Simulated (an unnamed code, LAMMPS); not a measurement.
# A ladder of settings on glassy 55SiO2-9Al2O3-9FeO-9MgO-14CaO-5Na2O (mol %) (63 atoms), part 2 of 2

Aim: see how far forces, energy, pressure and gap of glassy 55SiO2-9Al2O3-9FeO-9MgO-14CaO-5Na2O (mol %) (63 atoms) move when the settings change, and what each change costs. A setting counts as converged where the r.m.s. difference of forces stays under 1 % of the r.m.s. force.

unnamed code; Kohn-Sham DFT, PBE, PAW (set soft_2), plane waves.

The cell: 12 Si, 4 Al, 2 Fe, 2 Mg, 3 Ca, 2 Na and 38 O. The quench rate of 10 K/ps is orders of magnitude faster than experiment. The network of bonds at the start is that of the classical potential that made the cell. Without a Hubbard term or exact exchange, open shells on Fe are likely too delocalised.

So far, spacing of highest filled and lowest empty level: step 11 (what the reference run shows) 0.161.

**12. Distances and neighbours**

Bonds and neighbours are counted at the geometry of the runs.

Density 2.77 g/cm³, 13.10 Å³ an atom.

Pair distribution functions g(r), in bins of 0.2 Å:

```tsv
r (Å)	total	O-O	O-Si	O-Al	O-Ca	O-Fe	O-Mg
1.50	0.54	0.00	2.33	0.00	0.00	0.00	0.00
1.70	3.21	0.00	10.69	9.92	0.00	0.00	0.00
1.90	0.27	0.00	0.00	1.26	0.00	1.11	3.51
2.10	0.35	0.00	0.00	0.00	0.00	4.17	4.93
2.30	0.22	0.00	0.00	0.00	1.58	0.88	0.83
2.50	0.88	1.25	0.00	0.00	4.62	2.15	0.00
2.70	1.73	3.96	0.10	0.00	1.21	0.00	1.17
2.90	0.92	1.48	0.17	0.24	1.02	0.00	0.54
3.10	1.00	1.05	0.37	0.69	0.00	0.44	0.90
3.30	1.02	0.92	0.85	0.99	0.28	0.83	0.00
3.50	0.82	0.97	0.94	0.17	0.48	2.09	0.36
3.70	1.01	0.40	1.16	1.91	1.49	1.25	1.24
3.90	1.00	0.63	1.65	1.28	0.94	0.58	1.70
4.10	1.17	0.68	1.92	1.80	0.86	1.53	1.29
4.30	1.05	0.61	1.65	1.85	0.32	1.39	1.65
4.50	1.05	0.94	0.99	1.08	1.85	2.32	0.85
```

Bonds by pair of elements; cutoffs follow the first minimum of g(r), held within bounds set by covalent radii, and pairs that aren't listed don't count as bonded:

```tsv
pair A-B	cutoff (Å)	bonds	mean length (Å)	spread (Å)	shortest (Å)	B about A	A about B
O-Si	2.08	48	1.63	0.03	1.57	1.26	4
O-Al	2.23	16	1.76	0.042	1.67	0.421	4
O-Ca	2.88	17	2.52	0.134	2.29	0.447	5.67
O-Fe	2.32	6	2.07	0.073	1.99	0.158	3
O-Mg	2.48	9	2.06	0.117	1.83	0.237	4.5
O-Na	3.02	12	2.65	0.187	2.35	0.316	6
```

The cutoffs for O-Ca, O-Fe and O-Na fall short of the minimum of g(r), so counts run low and odd coordinations can be artefacts.

How many atoms have how many bonded neighbours:

```tsv
element	mean	2	3	4	5	6	7
Al	4	0	0	4	0	0	0
Ca	5.67	0	0	1	0	1	1
Fe	3	1	0	1	0	0	0
Mg	4.5	0	0	1	1	0	0
Na	6	0	0	0	1	0	1
O	2.84	13	18	7	0	0	0
Si	4	0	0	12	0	0	0
```

Bond angles (no mean is given where the spread exceeds 20°):

```tsv
angle	count	mean (°)	spread (°)
O-Si-O	72	109	5.5
O-Ca-O	42	-	-
O-Na-O	31	-	-
O-Al-O	24	109	8.3
Ca-O-Si	18	116	18.4
```

Oxygen atoms by the number of network formers (Si, P, Ge, B, Al, As, Ga) bound to them:

```tsv
network formers bound to O	O atoms	per cent
0	0	0
1	12	31.6
2	26	68.4
```

Network units: each former by its oxygen neighbours and how many of them bridge to another former:

```tsv
former	O neighbours	bridging O	atoms
Si	4	1	1
Si	4	2	1
Si	4	3	7
Si	4	4	3
Al	4	4	4
```

Bond length by coordination (bonds to H left out):

```tsv
element	coordination	atoms	mean bond length (Å)
Ca	4	1	2.38
Ca	6	1	2.59
Ca	7	1	2.54
Fe	2	1	2.06
Fe	4	1	2.07
Mg	4	1	2
Mg	5	1	2.10
Na	5	1	2.67
Na	7	1	2.64
O	2	13	1.70
O	3	18	2.01
O	4	7	2.13
```

Rings of the network by King's shortest-path rule, up to 12 atoms, one path for each pair of neighbours; H, halogens, alkali and alkaline-earth atoms are left out, and the last column divides by all other atoms, bonded or not:

```tsv
ring size (atoms)	rings	per network atom
8	7	0.125
10	1	0.018
12	7	0.125
```

First main peaks of g(r), for some of the pairs, lie near 2.7 Å (O-O), 1.6 Å (O-Si), 1.8 Å (O-Al), 2.5 Å (O-Ca), 2.0 Å (O-Fe) and 2.1 Å (O-Mg). The O-Si-O angle averages 109° with a spread of 6°. Counting bonds to Si and Al alone, not to Fe, 68 % of the oxygens join two of these atoms and 32 % one. The commonest Si unit has 4 oxygens, 3 of them shared with other formers (7 of 12 atoms). Rings of 8 and 12 atoms are the most common (47 % each of those counted); sizes run from 8 to 12, where the search stops.

Local excerpt of 14 atoms (numbers count through the whole input) about O30, picked at random; x, y, z are measured from there.

```tsv
atom	x	y	z	distance (Å)	bonds	Löwdin charge (e)	moment (μB)	Fx	Fy	Fz (eV/Å)
O30	0.00	0.00	0.00	0.00	3	-0.85	0.00	-0.24	1.49	-0.06
Si5	1.37	0.26	0.79	1.60	4	1.74	0.00	1.65	-1.31	-0.58
Al16	-0.80	-1.36	-0.70	1.72	4	1.27	0.00	-1.26	-1.79	1.19
Na25	-1.15	2.12	0.66	2.50	7	0.81	0.00	-0.28	-0.72	-0.42
O34	2.57	-0.01	-0.33	2.59	2	-0.81	0.00	0.22	-0.90	-0.02
O51	1.70	-0.80	1.93	2.69	2	-0.80	0.00	-0.46	-0.21	0.04
O37	1.65	1.75	1.29	2.73	3	-0.79	0.00	-0.54	1.28	0.46
O47	-0.19	-2.73	0.13	2.74	3	-0.95	0.00	1.93	0.00	-0.87
O55	-2.43	-1.30	-0.08	2.76	3	-0.88	0.00	-0.21	0.55	-0.05
O49	1.44	0.71	-2.66	3.11	3	-0.94	-0.05	-1.92	-0.12	-0.84
O61	-1.17	-1.64	-2.49	3.20	3	-0.86	-0.03	1.12	1.54	0.89
Si11	2.73	0.76	-1.75	3.33	4	1.69	0.00	0.06	-0.04	-0.10
O48	-1.31	-0.82	3.14	3.50	2	-0.83	0.00	-0.09	-0.91	0.78
Fe17	0.52	-1.00	-3.33	3.52	4	1.24	-3.19	2.03	-0.14	-1.63
```

The column of bonds counts only the pairs O-Si within 2.08 Å, O-Al within 2.23 Å, O-Ca within 2.88 Å, O-Fe within 2.32 Å, O-Mg within 2.48 Å, O-Na within 3.02 Å; other neighbours, such as metal atoms beside each other in a compound, aren't counted, and periodic images can show an atom twice.

**13. Summary of results**

```
free energy per atom                             : -835.5642 eV/atom
pressure                                         : 0.7506 GPa
r.m.s. force component                           : 0.9966 eV/Å
gap (highest filled to lowest empty level) : 0.1612 eV
wall time of the 7 DFT runs                      : 42 min
```

**Reading.** Tightening the reference moves its forces by 0.043 % with a cutoff of 600 eV, 0.015 % with the k-mesh 3×3×3 and 0.0026 % with the preset high at the same cutoff, within the tolerance. Of the other numerical variants, Γ point alone (0.97 %) stays within 1 % of the reference; cutoff 200 eV (34 %) lies over 1 %. The change to dispersion D3(BJ) moves the forces by 8.2 meV/Å r.m.s. (0.82 %).

Filled and empty levels are parted by 0.161 eV (on the run's k-points); a semilocal functional tends to put such gaps too low. In a disordered cell it changes from sample to sample, and tail or defect levels can set it. The cell holds a total moment of -8.00 μB; no search proves this magnetic order the lowest.

**Limits.** In the spin-polarised runs the search for a state of lower energy was switched off. The force components of 1.00 eV/Å r.m.s. come partly from thermal motion and partly from the difference between the classical potential and DFT. The run was spin polarised, started with 2 parallel moments, ending at -8.0 μB in the cell; that starting order needn't be the real material's, and it bears on forces, charges and levels. With open d shells in the cell, the gap can be one between d levels of these ions, not the gap of the host. The pressure of a single frame lacks the kinetic term.

Measured cost of this study's runs, whether or not they are used above (Na2Ca3Mg2Al4Fe2Si12O38, 63 atoms), on shared hosts:

| program | run | level | k-mesh | cutoff | hardware | runs | wall time |
| --- | --- | --- | --- | --- | --- | --- | --- |
| unnamed code | SCF and DOS | PBE, spin-polarised | 2×2×2 | 420 eV | 4 threads of Arm Neoverse V2 | 2 | 4.2 to 6.7 min each |
| unnamed code | SCF and DOS (altered settings) | PBE, spin-polarised | 2×2×2 | 200 eV | 4 threads of Arm Neoverse V2 | 1 | 95 s |
| unnamed code | SCF and DOS | PBE, spin-polarised | 2×2×2 | 600 eV | 4 threads of Arm Neoverse V2 | 1 | 7.3 min |
| unnamed code | SCF and DOS | PBE, spin-polarised | 3×3×3 | 420 eV | 4 threads of Arm Neoverse V2 | 1 | 17 min |
| unnamed code | SCF and DOS | PBE+D3(BJ), spin-polarised | 2×2×2 | 420 eV | 4 threads of Arm Neoverse V2 | 1 | 4.3 min |
| unnamed code | SCF and DOS (altered settings) | PBE, spin-polarised | 1×1×1 | 420 eV | 4 threads of Arm Neoverse V2 | 1 | 37 s |

[Logs are printed without paths, hosts, clocks, repeated set-up lines and the standing remarks that a program may print on its own settings, such as how far it seeks lower states.]

[Hosts, paths, dates, database ids (printed as entryN), source tags and the programs' standing remarks are cut or masked in the printed files.]
